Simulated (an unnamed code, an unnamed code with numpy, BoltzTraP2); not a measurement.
# Carriers in LaAuSe2 (invented, alpha-NaFeO2 type), part 2 of 2

Aim: where do the bands of LaAuSe2 (invented, alpha-NaFeO2 type) have their extrema, how heavy are electrons and holes, and what Seebeck coefficient follows?

unnamed code; DFT PBEsol, scalar-relativistic, plane waves, PAW.

So far. Step 6 (Band mesh and path): The path shows an indirect gap of 0.60 eV (valence top between T and H2, conduction bottom at Γ). The least direct gap is 1.29 eV. Step 9 (Effective masses): The refined gap is 0.596 eV, 56 meV under the value on the ground-state mesh, which misses an extremum. Spin–orbit coupling is left out, and with these heavy atoms it can move the edges and change the masses.

**10. Transport from the interpolated bands**

The bands are interpolated by star functions and summed on a fine mesh. With rigid bands and one relaxation time τ, the Seebeck coefficient is free of τ and the conductivities scale with it.

This step: DFT PBEsol, scalar-relativistic, plane waves, PAW (unnamed code with numpy post-processing).

Numbers from this step:

* hole density-of-states mass at 300 K: 2.35 m_e, all valleys
* electron density-of-states mass at 300 K: 0.175 m_e, all valleys; rough where light
* gap used: 0.5958 eV

Rigid bands, constant relaxation time; rows that the mesh does not resolve are left out; y agrees with x. Transport, by row, the first 40 of 48 rows:

| T (K) | doping (cm^-3, + holes) | mu - E_VBM (eV) | S x (uV/K) | S z (uV/K) | sigma/tau x (1/(Ω m s)) | sigma/tau z (1/(Ω m s)) | kappa_e/tau x (W/(m K s)) | kappa_e/tau z (W/(m K s)) | S² sigma/tau x (W/(m K² s)) | S² sigma/tau z (W/(m K² s)) | R_H, B along z (cm³/C) | Lorenz number (1e-8 V²/K²) | conductivity mass (m_e) | minority/majority carriers | mean S with tau ~ 1/DOS (uV/K) |
| --- | --- | --- | --- | --- | --- | --- | --- | --- | --- | --- | --- | --- | --- | --- | --- |
| 300 | -1.00e21 | 1.059 | -31 | -24.5 | 9.42e19 | 5.35e19 | 6.70e14 | 3.75e14 | 9.04e10 | 3.22e10 | -0.00621 | 2.36 | 0.349 | 1.50e-19 | -4.5 |
| 300 | -3.00e20 | 0.8903 | -63.8 | -56.4 | 3.37e19 | 2.22e19 | 2.32e14 | 1.51e14 | 1.37e11 | 7.04e10 | -0.0206 | 2.29 | 0.283 | 3.30e-16 | -28.7 |
| 300 | -1.00e20 | 0.8021 | -107.9 | -93.4 | 1.22e19 | 9.02e18 | 8.60e13 | 6.40e13 | 1.42e11 | 7.87e10 | -0.062 | 2.35 | 0.253 | 3.00e-14 | -8.7 |
| 300 | -3.00e19 | 0.7354 | -139.7 | -116.2 | 3.97e18 | 3.46e18 | 3.65e13 | 2.98e13 | 7.75e10 | 4.67e10 | -0.208 | 3 | 0.222 | 1.30e-12 | 11.6 |
| 300 | -1.00e19 | 0.6761 | -148.7 | -132.9 | 1.44e18 | 1.40e18 | 1.39e13 | 1.17e13 | 3.18e10 | 2.47e10 | -0.626 | 3.08 | 0.198 | 4.00e-11 | -50.4 |
| 300 | -3.00e18 | 0.6216 | -205.3 | -196.9 | 4.53e17 | 4.54e17 | 3.77e12 | 3.31e12 | 1.91e10 | 1.76e10 | -2.09 | 2.66 | 0.186 | 1.10e-9 | -130.2 |
| 300 | -1.00e18 | 0.5847 | -285.7 | -279 | 1.54e17 | 1.55e17 | 1.19e12 | 1.06e12 | 1.25e10 | 1.21e10 | -6.28 | 2.48 | 0.183 | 1.40e-8 | -214.6 |
| 300 | -1.00e17 | 0.5211 | -477.6 | -471.6 | 1.55e16 | 1.57e16 | 1.16e11 | 1.04e11 | 3.54e9 | 3.49e9 | -62.8 | 2.39 | 0.181 | 1.60e-6 | -407.6 |
| 300 | 1.00e17 | 0.176 | 832.6 | 832 | 6.93e15 | 5.80e15 | 4.72e10 | 3.94e10 | 4.81e9 | 4.01e9 | 41.1 | 2.27 | 0.43 | 1.60e-6 | 740.6 |
| 300 | 1.00e18 | 0.1164 | 634.3 | 633.8 | 6.93e16 | 5.80e16 | 4.72e11 | 3.93e11 | 2.79e10 | 2.33e10 | 4.11 | 2.27 | 0.43 | 1.60e-8 | 542.8 |
| 300 | 3.00e18 | 0.0878 | 540 | 539.4 | 2.08e17 | 1.74e17 | 1.42e12 | 1.18e12 | 6.06e10 | 5.06e10 | 1.37 | 2.27 | 0.43 | 1.80e-9 | 448.5 |
| 300 | 1.00e19 | 0.0561 | 437.3 | 436.8 | 6.92e17 | 5.79e17 | 4.71e12 | 3.93e12 | 1.32e11 | 1.10e11 | 0.411 | 2.27 | 0.431 | 1.60e-10 | 346 |
| 300 | 3.00e19 | 0.0262 | 345.8 | 345.3 | 2.07e18 | 1.73e18 | 1.41e13 | 1.17e13 | 2.47e11 | 2.06e11 | 0.137 | 2.27 | 0.432 | 1.60e-11 | 254.8 |
| 300 | 1.00e20 | -0.0099 | 251.7 | 251.4 | 6.82e18 | 5.70e18 | 4.63e13 | 3.84e13 | 4.33e11 | 3.60e11 | 0.0412 | 2.26 | 0.437 | 1.20e-12 | 162.5 |
| 300 | 3.00e20 | -0.05 | 177.6 | 177.4 | 2.00e19 | 1.67e19 | 1.32e14 | 1.09e14 | 6.31e11 | 5.25e11 | 0.0139 | 2.2 | 0.448 | 8.70e-14 | 97.6 |
| 300 | 1.00e21 | -0.1105 | 108.4 | 107 | 6.34e19 | 5.29e19 | 4.07e14 | 3.32e14 | 7.44e11 | 6.06e11 | 0.00433 | 2.13 | 0.47 | 2.50e-15 | 62.6 |
| 600 | -1.00e21 | 1.045 | -61.6 | -48.8 | 8.96e19 | 5.02e19 | 1.18e15 | 6.33e14 | 3.40e11 | 1.19e11 | -0.00631 | 2.18 | 0.369 | 6.10e-10 | -8.3 |
| 600 | -3.00e20 | 0.8729 | -116.8 | -103.2 | 3.23e19 | 2.08e19 | 4.10e14 | 2.54e14 | 4.41e11 | 2.21e11 | -0.0208 | 2.1 | 0.297 | 5.60e-8 | -38.4 |
| 600 | -1.00e20 | 0.7702 | -179 | -158.5 | 1.16e19 | 8.23e18 | 1.57e14 | 1.09e14 | 3.72e11 | 2.07e11 | -0.0626 | 2.24 | 0.269 | 1.20e-6 | -28.8 |
| 600 | -3.00e19 | 0.683 | -245.4 | -216.5 | 3.70e18 | 2.90e18 | 6.01e13 | 4.45e13 | 2.23e11 | 1.36e11 | -0.21 | 2.67 | 0.246 | 2.20e-5 | -66.4 |
| 600 | -1.00e19 | 0.6133 | -310.7 | -279.1 | 1.28e18 | 1.07e18 | 2.37e13 | 1.78e13 | 1.24e11 | 8.31e10 | -0.632 | 2.99 | 0.233 | 2.60e-4 | -137.2 |
| 600 | -3.00e18 | 0.5445 | -395.4 | -363.6 | 3.95e17 | 3.38e17 | 8.46e12 | 6.39e12 | 6.17e10 | 4.47e10 | -2.1 | 3.44 | 0.226 | 0.0032 | -230 |
| 600 | -1.00e18 | 0.4867 | -463.8 | -433.2 | 1.38e17 | 1.19e17 | 5.27e12 | 4.07e12 | 2.96e10 | 2.23e10 | -5.97 | 6.18 | 0.221 | 0.029 | -318.7 |
| 600 | -1.00e17 | 0.4089 | -282.4 | -269.4 | 3.92e16 | 3.37e16 | 1.00e13 | 7.96e12 | 3.13e9 | 2.44e9 | -15.4 | 41.6 | - | 0.57 | -439.9 |
| 600 | 1.00e17 | 0.3799 | 38.9 | 37.8 | 3.24e16 | 2.75e16 | 1.18e13 | 9.53e12 | 48800000 | 39200000 | -10.4 | 60 | - | 0.57 | -474.6 |
| 600 | 1.00e18 | 0.3031 | 658.3 | 653.9 | 6.89e16 | 5.72e16 | 6.11e12 | 5.03e12 | 2.99e10 | 2.45e10 | 3.01 | 14.7 | 0.446 | 0.029 | -317.4 |
| 600 | 3.00e18 | 0.2475 | 644 | 641.3 | 1.91e17 | 1.58e17 | 4.03e12 | 3.29e12 | 7.93e10 | 6.51e10 | 1.38 | 3.5 | 0.471 | 0.0034 | 219.7 |
| 600 | 1.00e19 | 0.1852 | 550.7 | 548.3 | 6.31e17 | 5.22e17 | 7.51e12 | 6.06e12 | 1.91e11 | 1.57e11 | 0.43 | 1.97 | 0.474 | 3.10e-4 | 425.1 |
| 600 | 3.00e19 | 0.1277 | 457.6 | 455.2 | 1.89e18 | 1.56e18 | 2.09e13 | 1.68e13 | 3.95e11 | 3.23e11 | 0.144 | 1.83 | 0.475 | 3.40e-5 | 369.1 |
| 600 | 1.00e20 | 0.063 | 355.9 | 353.5 | 6.26e18 | 5.18e18 | 6.85e13 | 5.52e13 | 7.93e11 | 6.47e11 | 0.0433 | 1.81 | 0.478 | 2.90e-6 | 274.2 |
| 600 | 3.00e20 | -3.00e-4 | 266.2 | 263.6 | 1.86e19 | 1.53e19 | 2.01e14 | 1.62e14 | 1.32e12 | 1.06e12 | 0.0145 | 1.79 | 0.484 | 2.90e-7 | 191.7 |
| 600 | 1.00e21 | -0.0831 | 174.4 | 171.3 | 5.98e19 | 4.90e19 | 6.41e14 | 5.15e14 | 1.82e12 | 1.44e12 | 0.00444 | 1.78 | 0.501 | 1.70e-8 | 118.3 |
| 900 | -1.00e21 | 1.017 | -90.9 | -73.9 | 8.17e19 | 4.51e19 | 1.45e15 | 7.55e14 | 6.75e11 | 2.46e11 | -0.00659 | 1.95 | 0.406 | 1.60e-6 | -15.1 |
| 900 | -3.00e20 | 0.8404 | -159 | -140.6 | 2.98e19 | 1.85e19 | 5.23e14 | 3.04e14 | 7.53e11 | 3.66e11 | -0.0214 | 1.92 | 0.325 | 5.20e-5 | -49.5 |
| 900 | -1.00e20 | 0.7204 | -231.8 | -208.4 | 1.07e19 | 7.19e18 | 2.04e14 | 1.30e14 | 5.75e11 | 3.12e11 | -0.064 | 2.09 | 0.296 | 7.40e-4 | -73.8 |
| 900 | -3.00e19 | 0.6112 | -311.7 | -282.6 | 3.39e18 | 2.42e18 | 9.18e13 | 6.38e13 | 3.30e11 | 1.93e11 | -0.209 | 2.99 | 0.278 | 0.0099 | -138.7 |
| 900 | -1.00e19 | 0.5258 | -348.5 | -313.9 | 1.29e18 | 9.45e17 | 9.26e13 | 6.88e13 | 1.57e11 | 9.31e10 | -0.535 | 8.01 | - | 0.083 | -213 |
| 900 | -3.00e18 | 0.4636 | -258.2 | -215.3 | 6.89e17 | 5.17e17 | 1.40e14 | 1.05e14 | 4.59e10 | 2.40e10 | -0.824 | 22.5 | - | 0.4 | -270.9 |
| 900 | -1.00e18 | 0.4401 | -162.4 | -116.6 | 5.84e17 | 4.43e17 | 1.60e14 | 1.20e14 | 1.54e10 | 6.03e9 | -0.803 | 30.4 | - | 0.73 | -290.7 |
| 900 | -1.00e17 | 0.4291 | -104 | -57.8 | 5.53e17 | 4.22e17 | 1.68e14 | 1.25e14 | 5.98e9 | 1.41e9 | -0.743 | 33.6 | - | 0.97 | -298.8 |

Mean of the diagonal. Table of Seebeck coefficient by p-type doping:

| p-type doping (cm^-3) | 300 K (μV/K) | 600 K (μV/K) | 900 K (μV/K) |
| --- | --- | --- | --- |
| 1.0e17 | 832 | 38.5 | -74.6 |
| 1.0e18 | 634 | 657 | -8.4 |
| 3.0e18 | 540 | 643 | 141 |
| 1.0e19 | 437 | 550 | 425 |
| 3.0e19 | 346 | 457 | 481 |
| 1.0e20 | 252 | 355 | 402 |
| 3.0e20 | 178 | 265 | 311 |
| 1.0e21 | 108 | 173 | 212 |

The density of states has structure finer than the step of the table below, so its rows give means over 0.2 eV, whole bins alone (the curve runs from -1.5 to 2.08 eV). Peaks (eV: height): -0.58: 6.12, 1.74: 7.04, 1.94: 6.91.

Table of density of states by energy, zero at the valence-band maximum; means over each step:

| energy (eV) | density of states (states/eV/cell) |
| --- | --- |
| -1.4 | 0.832 |
| -1.2 | 1.28 |
| -1.0 | 2.46 |
| -0.8 | 3.98 |
| -0.6 | 5.52 |
| -0.4 | 3.66 |
| -0.2 | 2.52 |
| 0.0 | 0.327 |
| 0.2 | 0 |
| 0.4 | 0 |
| 0.6 | 0.00545 |
| 0.8 | 0.145 |
| 1.0 | 0.434 |
| 1.2 | 1.14 |
| 1.4 | 2.91 |
| 1.6 | 3.82 |
| 1.8 | 5.79 |

The hot, lightly doped rows show conduction by both carriers. Its onset is set by the gap, which a semilocal level does not get right.

Settings: bands on 18×18×18 points, 3251 star functions (5 a point), sums on 112×112×112; no shift of the gap.

The thermal density-of-states mass of electrons, 0.17 mₑ, agrees with 0.17 mₑ from the curvature and the valley count.

**11. The same bands in BoltzTraP2**

BoltzTraP2 reads the same dense bands, as an independent check.

This step: DFT PBEsol, scalar-relativistic, plane waves, PAW; rigid bands, constant relaxation time (BoltzTraP2 26.3.1).

Run with:

```bash
btp2 -vv -n 2 interpolate -m 8 -e -0.1 -E 0.1 boltztrap.boltztrap
btp2 -vv -n 2 integrate interpolation.bt2 300:1000:300
```

Elapsed: 8.2 s, on 2 threads of Arm Neoverse V2, shared host; peak memory 1.2 GiB; 11 s of CPU time.

Resolved: 1.6 or more steps of the interpolation mesh to the thermal or Fermi wavevector, and some 400 points in the thermal shell; interpolated between the rows of .condtens and .halltens to the stated doping; y agrees with x. Transport, by row:

| T (K) | doping (cm^-3, + holes) | mu - E_VBM (eV) | S x (uV/K) | S z (uV/K) | sigma/tau x (1/(Ω m s)) | sigma/tau z (1/(Ω m s)) | kappa_e/tau x (W/(m K s)) | kappa_e/tau z (W/(m K s)) | R_H xyz, B along z (cm³/C) | resolved by the mesh |
| --- | --- | --- | --- | --- | --- | --- | --- | --- | --- | --- |
| 300 | -1.00e21 | 1.059 | -30.2 | -25.3 | 9.52e19 | 5.35e19 | 6.58e14 | 3.73e14 | -0.00616 | yes |
| 300 | -3.00e20 | 0.8905 | -65.4 | -57.6 | 3.40e19 | 2.22e19 | 2.28e14 | 1.51e14 | -0.0205 | yes |
| 300 | -1.00e20 | 0.8021 | -106.9 | -93.1 | 1.22e19 | 9.01e18 | 8.57e13 | 6.45e13 | -0.062 | no |
| 300 | -3.00e19 | 0.7352 | -136.2 | -115.8 | 4.00e18 | 3.46e18 | 3.70e13 | 3.00e13 | -0.207 | no |
| 300 | -1.00e19 | 0.6754 | -147.2 | -132.3 | 1.44e18 | 1.41e18 | 1.40e13 | 1.15e13 | -0.623 | no |
| 300 | -1.00e18 | 0.5838 | -285.9 | -281.5 | 1.55e17 | 1.52e17 | 1.18e12 | 1.06e12 | -6.22 | no |
| 300 | 1.00e18 | 0.1166 | 634.2 | 632.1 | 6.89e16 | 5.82e16 | 4.69e11 | 3.96e11 | 4.14 | yes |
| 300 | 1.00e19 | 0.0563 | 437.3 | 435.3 | 6.88e17 | 5.81e17 | 4.70e12 | 3.97e12 | 0.414 | yes |
| 300 | 3.00e19 | 0.0263 | 345.8 | 343.9 | 2.06e18 | 1.74e18 | 1.41e13 | 1.18e13 | 0.138 | yes |
| 300 | 1.00e20 | -0.0099 | 251.7 | 250.4 | 6.80e18 | 5.72e18 | 4.62e13 | 3.88e13 | 0.0414 | yes |
| 300 | 3.00e20 | -0.0501 | 177.5 | 176.9 | 1.99e19 | 1.67e19 | 1.33e14 | 1.10e14 | 0.0139 | yes |
| 300 | 1.00e21 | -0.1107 | 108.9 | 107.4 | 6.34e19 | 5.30e19 | 4.07e14 | 3.33e14 | 0.00433 | yes |
| 600 | -1.00e21 | 1.045 | -61.6 | -48.9 | 8.96e19 | 5.01e19 | 1.18e15 | 6.33e14 | -0.00631 | yes |
| 600 | -3.00e20 | 0.8729 | -117 | -103.1 | 3.23e19 | 2.08e19 | 4.09e14 | 2.53e14 | -0.0208 | yes |
| 600 | -1.00e20 | 0.7702 | -178.9 | -158.3 | 1.16e19 | 8.24e18 | 1.58e14 | 1.09e14 | -0.0626 | yes |
| 600 | -3.00e19 | 0.6828 | -244.1 | -215.8 | 3.70e18 | 2.90e18 | 6.07e13 | 4.48e13 | -0.209 | yes |
| 600 | -1.00e19 | 0.6129 | -308.8 | -278.7 | 1.29e18 | 1.07e18 | 2.40e13 | 1.78e13 | -0.629 | yes |
| 600 | -1.00e18 | 0.4862 | -461.5 | -432.9 | 1.39e17 | 1.19e17 | 5.30e12 | 4.07e12 | -5.93 | yes |
| 600 | 1.00e18 | 0.3031 | 655.6 | 651.5 | 6.91e16 | 5.74e16 | 6.17e12 | 5.06e12 | 2.97 | yes |
| 600 | 1.00e19 | 0.1852 | 550.7 | 547.8 | 6.30e17 | 5.22e17 | 7.52e12 | 6.10e12 | 0.431 | yes |
| 600 | 3.00e19 | 0.1277 | 457.6 | 454.7 | 1.89e18 | 1.56e18 | 2.09e13 | 1.69e13 | 0.144 | yes |
| 600 | 1.00e20 | 0.0631 | 356 | 353.1 | 6.26e18 | 5.18e18 | 6.85e13 | 5.54e13 | 0.0434 | yes |
| 600 | 3.00e20 | -4.00e-4 | 266.3 | 263.3 | 1.86e19 | 1.53e19 | 2.01e14 | 1.62e14 | 0.0145 | yes |
| 600 | 1.00e21 | -0.0831 | 174.5 | 171.2 | 5.98e19 | 4.91e19 | 6.41e14 | 5.15e14 | 0.00443 | yes |
| 900 | -1.00e21 | 1.017 | -90.9 | -73.8 | 8.17e19 | 4.50e19 | 1.45e15 | 7.56e14 | -0.00659 | yes |
| 900 | -3.00e20 | 0.8404 | -159.1 | -140.4 | 2.98e19 | 1.86e19 | 5.23e14 | 3.04e14 | -0.0214 | yes |
| 900 | -1.00e20 | 0.7204 | -231.7 | -208.1 | 1.07e19 | 7.20e18 | 2.04e14 | 1.30e14 | -0.064 | yes |
| 900 | -3.00e19 | 0.6111 | -311 | -282.1 | 3.40e18 | 2.42e18 | 9.25e13 | 6.41e13 | -0.209 | yes |
| 900 | -1.00e19 | 0.5257 | -347.6 | -313.4 | 1.29e18 | 9.47e17 | 9.29e13 | 6.89e13 | -0.534 | yes |
| 900 | -1.00e18 | 0.4416 | -168.4 | -123 | 5.93e17 | 4.50e17 | 1.59e14 | 1.19e14 | -0.801 | no |
| 900 | 1.00e18 | 0.4139 | -11.9 | 33.2 | 5.30e17 | 4.09e17 | 1.75e14 | 1.29e14 | -0.603 | no |
| 900 | 1.00e19 | 0.3323 | 418.7 | 434 | 7.39e17 | 5.95e17 | 1.30e14 | 9.30e13 | 0.149 | yes |
| 900 | 3.00e19 | 0.2527 | 481 | 480.6 | 1.78e18 | 1.45e18 | 7.39e13 | 5.40e13 | 0.132 | yes |
| 900 | 1.00e20 | 0.1584 | 402.8 | 399.5 | 5.75e18 | 4.69e18 | 9.31e13 | 7.25e13 | 0.0444 | yes |
| 900 | 3.00e20 | 0.0684 | 312.1 | 308.6 | 1.70e19 | 1.39e19 | 2.35e14 | 1.87e14 | 0.015 | yes |
| 900 | 1.00e21 | -0.0411 | 213.4 | 209.8 | 5.51e19 | 4.47e19 | 7.50e14 | 5.94e14 | 0.00454 | yes |

Where its mesh resolves the carriers it lies within 3 µV/K of the own sums, in the mean over directions.

**12. Transport again, with the gap or the interpolation changed**

Another number of star functions tests whether the interpolation has settled.

This step: DFT PBEsol, scalar-relativistic, plane waves, PAW (unnamed code with numpy post-processing).

Numbers from this step:

* electron density-of-states mass at 300 K: 0.176 m_e, all valleys; rough where light

Mean of the diagonal. The Seebeck coefficient by n-type doping:

| n-type doping (cm^-3) | 300 K (μV/K) | 600 K (μV/K) | 900 K (μV/K) |
| --- | --- | --- | --- |
| 1.0e17 | -476 | -277 | -88.2 |
| 1.0e18 | -284 | -453 | -147 |
| 3.0e18 | -202 | -385 | -244 |
| 1.0e19 | - | -300 | -337 |
| 3.0e19 | -132 | -236 | -302 |
| 1.0e20 | -103 | -172 | -224 |
| 3.0e20 | -61.4 | -112 | -153 |
| 1.0e21 | -28.7 | -57.3 | -85.3 |

Mean of the diagonal. Table of Seebeck coefficient by p-type doping:

| p-type doping (cm^-3) | 300 K (μV/K) | 600 K (μV/K) | 900 K (μV/K) |
| --- | --- | --- | --- |
| 1.0e17 | 832 | 38.7 | -74.2 |
| 1.0e18 | 634 | 657 | -8 |
| 3.0e18 | 540 | 643 | 141 |
| 1.0e19 | 437 | 550 | 425 |
| 3.0e19 | 346 | 457 | 481 |
| 1.0e20 | 252 | 355 | 402 |
| 3.0e20 | 178 | 265 | 311 |
| 1.0e21 | 108 | 174 | 212 |

The hot, lightly doped rows show conduction by both carriers. Its onset is set by the gap, which a semilocal level does not get right.

Settings: bands on 18×18×18 points, 1327 star functions (2 a point), sums on 81×81×81; no shift of the gap.

For p-type 1e18 cm⁻³ at 900 K the Seebeck coefficient goes from -8 to -8 µV/K.

**13. What came out**

| Item | Value |
| --- | --- |
| gap | 0.596 eV, indirect |
| valence-band maximum | k = (-0.75, -0.5, -0.25) |
| conduction-band minimum | Γ |
| electron masses (mₑ) | 0.161, 0.17, 0.17 |
| hole masses (mₑ) | 0.164, 0.816, 1.42 |
| hole valleys | 6 |
| Seebeck coefficient at 300 K, n-type 1e19 cm⁻³ (x, y, z) | -149, -149, -133 µV/K |
| Seebeck coefficient at 300 K, p-type 1e19 cm⁻³ (x, y, z) | 437, 437, 437 µV/K |

In words: LaAuSe2 (invented, alpha-NaFeO2 type) has an indirect gap of 0.60 eV at this level, from k = (-0.75, -0.5, -0.25) to Γ, with conductivity masses of 0.17 mₑ (from the curvature) for electrons and 0.37 mₑ for holes. The conduction valley is nearly isotropic. A second conduction valley lies only 0.153 eV higher and fills at high doping or temperature. At 1e20 cm⁻³ and 300 K the power factor over τ is larger for holes, by a factor of 3.4; equal relaxation times are assumed, which favours heavy bands. At low doping and high temperature, carriers excited across this gap cut the Seebeck coefficient and raise the Lorenz number. BoltzTraP2 and the finer own interpolation differ by 0 µV/K in the median over 30 shared points, 3 at most. Between 1e17 and 1e18 cm⁻³ the Seebeck coefficient of holes falls by 198 µV/K, the (k/e) ln 10 = 198 µV/K a decade of a non-degenerate gas. At 300 K and 1e18 cm⁻³ the holes give a Lorenz number of 2.27e-8 V²/K², against 1.86e-8 for one parabolic band: non-parabolic or further bands raise it, and so does an edge that the interpolation resolves poorly, so the value is rough. At 300 K and 1e18 cm⁻³ the electrons give a Lorenz number of 2.48e-8 V²/K², against 1.86e-8 for one parabolic band: non-parabolic or further bands raise it, and so does an edge that the interpolation resolves poorly, so the value is rough. Semilocal functionals usually give gaps that are too small, and light masses that are too light along with them. Spin–orbit coupling is left out, which can shift and split bands of the heavier elements. The structure was built on a prototype and is not known to exist; its stability against other structures was not tested. A zone-centre mode is imaginary: this structure is unstable and would distort. An elastic constant combination is negative: this structure is mechanically unstable.

[Launcher and loader lines and one remark on files are left out of these logs.]

[Logs are printed without paths, hosts, clocks, repeated set-up lines and the standing remarks that a program may print on its own settings, such as how far it seeks lower states.]

[Hosts, paths, dates, database ids (printed as entryN), source tags and the programs' standing remarks are cut or masked in the printed files.]
